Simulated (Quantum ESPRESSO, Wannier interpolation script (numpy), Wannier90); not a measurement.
# 2H PtSe2 monolayer: spin Hall conductivity from Wannier functions, part 3 of 3

Wanted: a Wannier model of 2H PtSe2 monolayer with spin–orbit coupling and its spin Hall conductivity.

Quantum ESPRESSO and Wannier90; PBE, plane waves, spinors with spin–orbit coupling; Wannier interpolation.

So far. Step 3 (Relaxation): Over 10 geometries the lattice constant goes from 3.432 to 3.545 Å and the thickness between the outer atoms from 3.20 to 3.05 Å; the total force ends at 0.001 eV/Å. Step 4 (The state with spin–orbit coupling): The run, held to time reversal, converged; its Fermi energy lies at 1.65 eV on this program's zero.

**10. Berry-phase sums**

Level of this step: Wannier interpolation of PBE plane-wave DFT on spinors with spin-orbit coupling, PseudoDojo norm-conserving fully relativistic potentials; rigid bands, intrinsic parts (Wannier interpolation script (numpy)).

Now the model is summed over the zone. Several meshes show the convergence; the finer ones use the symmetry of the state to skip equivalent points.

A script takes Wannier90's subspace and gauge as they are, with no iterations of its own, and reads the exact spin matrices. Pairs of states closer than 0.02 eV are damped in the spin and orbital sums (the key broadening serves the optics alone). Meshes are rounded to multiples of the Wannier mesh, and the results are averaged over the point group, which imposes its zeros and equalities. The cell holds 16.3 Å along the normal, vacuum included. Logs give S/cm of that cell; tables and results give the sheet's conductance, and components with a current or field along the normal have no meaning.

File berry.in:

```
seed = w
model = wannier90
reduce_mesh = true
fermi_energy = 1.65375
temperature = 100
threads = 4
electrons = 22
meshes = 55 55 1  115 115 1  170 170 1
outer_window = -13.71 21.16
frozen_window = -13.71 4.38
broadening = 0.2
plane = -0.5 -0.5 -0.0  1 0 0  0 1 0
plane_points = 61
node_window = 0.2
node_mesh = 14
filled_bands = 22
```

Command:

```console
$ python berry.py berry.in
```

The log of the run:

```text
Wannier interpolation of Berry-phase quantities

 bands 94, functions 28, k-points 25 (5 5 1), neighbours 8
 states in the outer window: 78 to 92; frozen: 26 to 26
 subspace: Omega_I = 31.4907 A^2 [...]; least singular value of the projections 3.89e-01; [...]; share on the trial orbitals 0.9677
 total spread 41.7622 A^2
   n      centre (A)                     spread (A^2)
   1    0.0000    0.0000    8.1600     1.9841
   2    0.0000    0.0000    8.1600     1.9841
   3    0.0000    0.0000    8.1600     1.0163
   4    0.0000    0.0000    8.1600     1.0163
   5    0.0000   -0.0031    8.1600     1.0077
   6    0.0000   -0.0031    8.1600     1.0077
[...]
sums are averaged over 24 operations of the point group (12 with time reversal)
 Fermi level of the model for 22 electrons at 100 K: 1.6298 eV (-24 meV from the typed one)
 model ready after 1 s

 anomalous Hall conductivity at the Fermi level (S/cm)
   mesh            T = 0: yz          zx          xy    |  T: yz          zx          xy       seconds   points summed
   55   55    1          0.0         0.0         0.0  |         0.0         0.0         0.0       1.0      3025
  115  115    1          0.0         0.0         0.0  |         0.0         0.0         0.0       0.5      1400
  170  170    1          0.0         0.0         0.0  |         0.0         0.0         0.0       1.0      2850
 mesh 55 55 1: spin Hall z:xy x:yz y:zx      69.4     -13.1      33.2; orbital     828.7    -261.8     160.3; Nernst   0.000   0.000   0.000
 mesh 115 115 1: spin Hall z:xy x:yz y:zx      68.8     -12.5      33.6; orbital     833.7    -264.5     157.0; Nernst   0.000   0.000   0.000
 mesh 170 170 1: spin Hall z:xy x:yz y:zx      68.1     -12.9      33.9; orbital     833.4    -264.8     157.4; Nernst   0.000   0.000   0.000
 largest part removed by the averaging on the shifted mesh 55 55 1 (noise of model and mesh): ahc 1, shc 5, ohc 13

 at the Fermi level, T = 100 K: states below 22.000, density of states 2.556 /eV a cell
[...]
plasma energies xx yy zz (eV):    2.860    2.860    0.000
[...]
spin Hall conductivity ((hbar/e) S/cm); rows current, columns field
   x         0.0        0.0        0.0
             0.0        0.0      -12.9
             0.0      -33.9        0.0
   y         0.0        0.0       12.9
             0.0        0.0        0.0
            33.9        0.0        0.0
   z         0.0       68.1        0.0
           -68.1        0.0        0.0
             0.0        0.0        0.0
 orbital (atom-centred) Hall conductivity ((hbar/e) S/cm); rows current, columns field
   x         0.0        0.0        0.0
             0.0        0.0     -264.8
             0.0     -157.4        0.0
   y         0.0        0.0      264.8
             0.0        0.0        0.0
           157.4        0.0        0.0
   z         0.0      833.4        0.0
          -833.4        0.0        0.0
             0.0        0.0        0.0
[...]
curvature map on 61 x 61 points: largest |Omega| x y z (A^2)        0.0        0.0       26.3

 touching points of neighbouring bands within 0.2 eV: 4 found (0 s; the search isn't exhaustive)
    k (fractional)              lower band  E-EF (eV)  Chern number
  -0.2319   0.2319   0.0000       21      -0.189 line or unresolved
   0.2356  -0.2356   0.0000       21      -0.197 line or unresolved
  -0.2738   0.2738   0.0000       23       0.075 line or unresolved
   0.2843  -0.2843   0.0000       23       0.130 line or unresolved

 hybrid Wannier centres of the lowest 22 bands of the model
   normal  place   least direct gap (eV)   Z2
   b3      0.0          0.001      not separated

 done after 6 s
```

The job ended after 6.3 s (4 threads of Arm Neoverse V2, shared host; peak memory 0.19 GiB; 14 s of CPU time).

Counting electrons on the dense mesh moves the Fermi energy by -24 meV from the typed one; the mesh and smearing of the self-consistent run and the miss of the model all enter. All sums of the script use the moved value.

The model follows the run's bands within 1.5 eV of the Fermi energy to 20 meV r.m.s. and 67 meV at worst, inside the 50 and 400 meV that were set as limits.

On the meshes from coarse to fine the spin Hall component z:xy at 100 K reads 0.292, 0.290 and 0.287 (hbar/e) e²/h. The last step changes it by about 1 %, so at the Fermi energy the sum has settled for this model.

Hybrid Wannier centre against k along the second vector; 7 of 22 lines; values in fraction of the first vector:

```
k along the second vector      1      2      3      4      5      6      7
                    0.000      0      0  0.055  0.055  0.102  0.102  0.228
                    0.050      0  0.016  0.043  0.048  0.093  0.102  0.198
                    0.100      0  0.027  0.042  0.074  0.095  0.154  0.161
                    0.150  0.003  0.011  0.056  0.099  0.115  0.154  0.173
                    0.200  0.003  0.019  0.063   0.09  0.122  0.163  0.179
                    0.250  0.001  0.016  0.077  0.097  0.105  0.188   0.19
                    0.300      0  0.004  0.008  0.099    0.1  0.204  0.205
                    0.350      0  0.006  0.007  0.097  0.098  0.219  0.221
                    0.400      0  0.007  0.007  0.096  0.096  0.228  0.229
                    0.450  0.007  0.008  0.095  0.096  0.233  0.233  0.255
                    0.500  0.008  0.008  0.095  0.095  0.234  0.234  0.256
                    0.550  0.007  0.008  0.095  0.096  0.233  0.233  0.255
                    0.600      0  0.007  0.007  0.096  0.096  0.228  0.229
                    0.650      0  0.006  0.007  0.097  0.098  0.219  0.221
                    0.700      0  0.004  0.008  0.099    0.1  0.204  0.205
                    0.750  0.001  0.016  0.077  0.097  0.105  0.188   0.19
                    0.800  0.003  0.019  0.063   0.09  0.122  0.163  0.179
                    0.850      0   0.01  0.045   0.09  0.101  0.152  0.171
                    0.900  0.001  0.029  0.046  0.088  0.099  0.159   0.18
                    0.950      0  0.016  0.043  0.048  0.093  0.102  0.198
                    1.000      0      0  0.055  0.055  0.102  0.102  0.228
```

The lowest 22 bands of the model come within 1.2 meV of the next, too close against the model's miss for its index to be trusted.

T = 100 K, mesh [170, 170, 1]. Table of spin Hall conductivity, z:xy by shift of the Fermi energy, zero at the neutral filling:

```
shift of the Fermi energy (eV)  spin Hall conductivity, z:xy ((hbar/e) e²/h)
                         -1.50                                          1.04
                         -1.40                                         0.717
                         -1.35                                         0.623
                         -1.25                                         0.509
                         -1.20                                         0.479
                         -1.10                                         0.457
                         -1.00                                         0.448
                         -0.95                                         0.462
                         -0.85                                         0.521
                         -0.75                                          0.61
                         -0.70                                         0.642
                         -0.60                                          0.57
                         -0.55                                         0.471
                         -0.45                                         0.418
                         -0.35                                         0.949
                         -0.30                                         0.855
                         -0.20                                         0.294
                         -0.10                                         0.078
                         -0.05                                          0.15
                          0.00                                         0.287
                          0.05                                         0.394
                          0.10                                         0.456
                          0.20                                         0.572
                          0.30                                         0.684
                          0.35                                         0.799
                          0.45                                          1.23
                          0.55                                          1.33
                          0.60                                          1.29
                          0.70                                          1.20
                          0.75                                          1.30
                          0.85                                          1.49
                          0.95                                          1.17
                          1.00                                         0.899
                          1.10                                         0.011
                          1.20                                         0.547
                          1.25                                         0.445
                          1.35                                         0.033
                          1.40                                        -0.037
                          1.50                                        -0.037
```

Sign(Ω) log10(1 + |Ω|/Å²), Ω along z of the filled states over k along [1.0, 0.0, 0.0] and k along [0.0, 1.0, 0.0].

Ten even steps from '0' (-0.97) to '9' (0.97), each cell a mean:
```
456666666666655443333333333334
445556666656555443333333333333
344555445544555443333344443333
334454344234444444333344444333
334555454222354555433333444333
334555356533367445543333344333
333466634300013436664333333333
334467858740003676777443333333
334556869995333799777554333333
334455548996544579974545443333
444455435776554556866335544444
555554466331344544322465445555
666655454520024554300154445566
666666544222002666400031344566
666666655222323699952141235566
666666666533365689996563335666
666556666654455236664346444566
666555666665444546777545444566
666555556666555555567556545566
666655556666655444554455444556
666666666666655444343333344455
566666666666655443333333333345
```
Columns: k along [1.0, 0.0, 0.0] from -0.5 to 0.5; rows upwards: k along [0.0, 1.0, 0.0] from -0.5 to 0.5.

**11. By hand**

The log gives 68.1 (ħ/e) × S/cm for a cell 16.32 Å high. A sheet's conductance is that value times the height: 68.1 S/cm × 16.32×10⁻⁸ cm = 1.111×10⁻⁵ S. One quantum is e²/h = 3.874×10⁻⁵ S, so the sheet carries 0.287 (ħ/e) × e²/h, whatever the vacuum.

**12. Outcome**

- spin Hall conductivity z:xy (spin:current,field) at 100 K: 0.287 (hbar/e) e²/h
- Wannier functions: 28, miss along the path 20 meV r.m.s. near the Fermi energy

**Reading.** The spin Hall conductivity z:xy is 0.287 (hbar/e) e²/h. Within ±1.0 eV this spin Hall component is largest in size, about 1.5, with the Fermi energy shifted by 0.85 eV; away from zero shift the mesh wasn't checked. The curvature on the map reaches about 26 Å². Only the intrinsic part is computed; wherever there are carriers, scattering adds side-jump and skew parts of either sign.

[Logs and program files are shortened in this print: banners, set-up blocks, solver, clock and traceback lines can be left out without a mark of their own.]

[Logs are printed without paths, hosts, clocks, repeated set-up lines and the standing remarks that a program may print on its own settings, such as how far it seeks lower states.]

[Hosts, paths, dates, database ids (printed as entryN), source tags and the programs' standing remarks are cut or masked in the printed files.]

[Where a cell is said to come from a database of computed structures, the database is the Materials Project.]

[Lattice constants of own cells that a recipe calls measured were typed without a cited source.]

[This study's Quantum ESPRESSO runs used version 7.5.]
